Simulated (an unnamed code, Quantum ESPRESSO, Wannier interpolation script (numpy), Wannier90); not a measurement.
# Do two codes agree on the Hall response of 1 ML V on Au(001), 1 substrate layers?, part 2 of 2

The same cell of 1 ML V on Au(001), 1 substrate layers goes through two programs. Which numbers are robust?

unnamed code, and Quantum ESPRESSO with Wannier90; PBE, plane waves, spinors with spin–orbit coupling; Wannier interpolation.

So far. Step 4 (Sums over the zone): On the meshes from coarse to fine the spin Hall component z:xy at 300 K reads 0.512, 0.507 and 0.507 (hbar/e) e²/h. The last step changes it by under 1 %, so at the Fermi energy the sum has settled for this model. Step 5 (The state with spin–orbit coupling, Quantum ESPRESSO): The run ends ferromagnetic, in the typed pattern.

### Step 9. Berry-phase sums

The same sums are made on Wannier90's model.

A script takes Wannier90's subspace and gauge as they are, with no iterations of its own, and reads the exact spin matrices. Pairs of states closer than 0.02 eV are damped in the spin and orbital sums (the key broadening serves the optics alone). Meshes are rounded to multiples of the Wannier mesh, and the results are averaged over the point group, which imposes its zeros and equalities. The key l_leaves_out drops the listed p shells from the orbital operator. The cell holds 15.9 Å along the normal, vacuum included. Logs give S/cm of that cell; tables and results give the sheet's conductance, and components with a current or field along the normal have no meaning. The axis is that of the majority spin, which the programs print as a positive magnetization.

Contents of berry.in:

```
seed = w
model = wannier90
reduce_mesh = true
fermi_energy = 1.21993
temperature = 300
threads = 2
electrons = 16
moments = 0.000 0.000 0.068  0.000 -0.000 2.520
meshes = 55 55 1  120 120 1  180 180 1
outer_window = -6.64 37.46
frozen_window = -6.64 4.22
l_leaves_out = 2 5  # p shells of the metals
broadening = 0.1
plane = -0.5 -0.5 -0.0  1 0 0  0 1 0
plane_points = 61
node_window = 0.2
node_mesh = 14
```

Run with:

```sh
python berry.py berry.in
```

Run time: 19 s. Hardware: 2 threads of Arm Neoverse V2, shared host; peak memory 0.34 GiB.

Counting electrons on the dense mesh moves the Fermi energy by +22 meV from the typed one; the mesh and smearing of the self-consistent run and the miss of the model all enter. All sums of the script use the moved value.

The model follows the run's bands within 1.5 eV of the Fermi energy to 20 meV r.m.s. and 141 meV at worst, inside the 50 and 400 meV that were set as limits.

On the meshes from coarse to fine the Hall conductance at 300 K reads 0.145, 0.106 and 0.033 e²/h. The value is small, and the last step changes it by about 0.07.

On the meshes from coarse to fine the spin Hall component z:xy at 300 K reads 0.467, 0.456 and 0.448 (hbar/e) e²/h. The last step changes it by about 2 %, in the same direction as the step before and not much less, so it is still drifting.

### Step 10. Side by side

Potentials: norm-conserving in the unnamed code, norm-conserving in Quantum ESPRESSO (the same PseudoDojo files). Cutoffs 910 and 966 eV, self-consistent meshes 7×7×1 and 7×7×1, smearing 0.05 and 0.05 eV.

```
                                              quantity  unnamed  Quantum ESPRESSO
                          Hall conductivity, xy (e²/h)    0.178             0.033
                        Nernst conductivity, xy (nA/K)    2.532             2.269
                spin Hall conductivity ((hbar/e) e²/h)    0.507             0.448
miss along the path near the Fermi energy, r.m.s. (eV)  0.02011            0.0204
```

The runs together. Anomalous Hall conductivity against shift of the Fermi energy, zero at the neutral filling:

```
shift of the Fermi energy (eV)  unnamed (e²/h)  Quantum ESPRESSO (e²/h)
                         -1.50          0.457                    0.456
                         -1.40          0.492                    0.522
                         -1.30         -0.825                   -0.574
                         -1.20          -1.06                    -1.22
                         -1.10          0.772                    0.554
                         -1.00          -1.67                    -1.76
                         -0.90          -2.82                    -2.78
                         -0.80          -2.05                    -2.14
                         -0.65          0.162                    0.198
                         -0.55          0.241                    0.303
                         -0.45          0.167                    0.235
                         -0.35         -0.232                   -0.106
                         -0.25         -0.608                    -0.56
                         -0.15          0.162                   -0.013
                         -0.05           0.67                    0.533
                          0.00          0.178                    0.033
                          0.05         -0.304                   -0.352
                          0.15          -2.44                    -2.40
                          0.25          -3.33                    -3.52
                          0.35          -4.14                    -4.14
                          0.45          -2.15                    -1.96
                          0.55          0.154                    0.788
                          0.65          0.074                    0.258
                          0.80          0.429                    0.188
                          0.90          0.473                    0.335
                          1.00          0.508                    0.375
                          1.10          0.077                   -0.094
                          1.20           0.15                    0.199
                          1.30          0.298                    0.318
                          1.40         -0.047                   -0.138
                          1.50          -0.38                   -0.417
```

### Step 11. Summary of results

* Hall conductivity, xy, the unnamed code: 0.178 e²/h
* Hall conductivity, xy, Quantum ESPRESSO: 0.033 e²/h
* spin Hall conductivity, the unnamed code: 0.507 (hbar/e) e²/h
* spin Hall conductivity, Quantum ESPRESSO: 0.448 (hbar/e) e²/h

**Reading.** The Hall conductivities, 0.178 and 0.033, differ by 81 % of the larger, more than the last mesh step of either sum. The cause can lie in the models or in the self-consistent states themselves; these runs don't tell which. The spin Hall conductivities, 0.507 and 0.448, differ by 12 % of the larger. In doubt for the unnamed code: the Hall value (not converged in the mesh). A shift of the Fermi energy by ±0.1 eV moves the largest component of the unnamed-code model between -1.31 and 0.759 e²/h, so doping, disorder or another functional can change it much. The curve is so steep there that the model's miss of 20 meV alone stands for about 0.20 e²/h. In doubt for Quantum ESPRESSO: the Hall value (not converged in the mesh). Over the scan the two curves (xy) lie furthest apart at a shift of 0.55 eV (0.154 against 0.788), which is 15 % of the larger curve's peak. Both models are summed by one script on like meshes, so this tests the states and the Wannier functions, not the sum. The spin operators differ too: projected for the unnamed code, exact for Quantum ESPRESSO. The self-consistent runs give net moments of 3.16 and 3.16 μB a cell. In the results only the spin Hall component with the spin along the moments is given; where spin–orbit splittings are small, it also hangs on the damping of close pairs (0.02 eV here). Only the intrinsic part is computed; wherever there are carriers, scattering adds side-jump and skew parts of either sign. The typed magnetic state was kept; it was not shown to be the lowest, and a real sample may order otherwise. The atoms were not relaxed.

[Logs and program files are shortened in this print: banners, set-up blocks, solver, clock and traceback lines can be left out without a mark of their own.]

[Logs are printed without paths, hosts, clocks, repeated set-up lines and the standing remarks that a program may print on its own settings, such as how far it seeks lower states.]

[Hosts, paths, dates, database ids (printed as entryN), source tags and the programs' standing remarks are cut or masked in the printed files.]

[Where a cell is said to come from a database of computed structures, the database is the Materials Project.]

[Lattice constants of own cells that a recipe calls measured were typed without a cited source.]

[This study's Quantum ESPRESSO runs used version 7.5.]
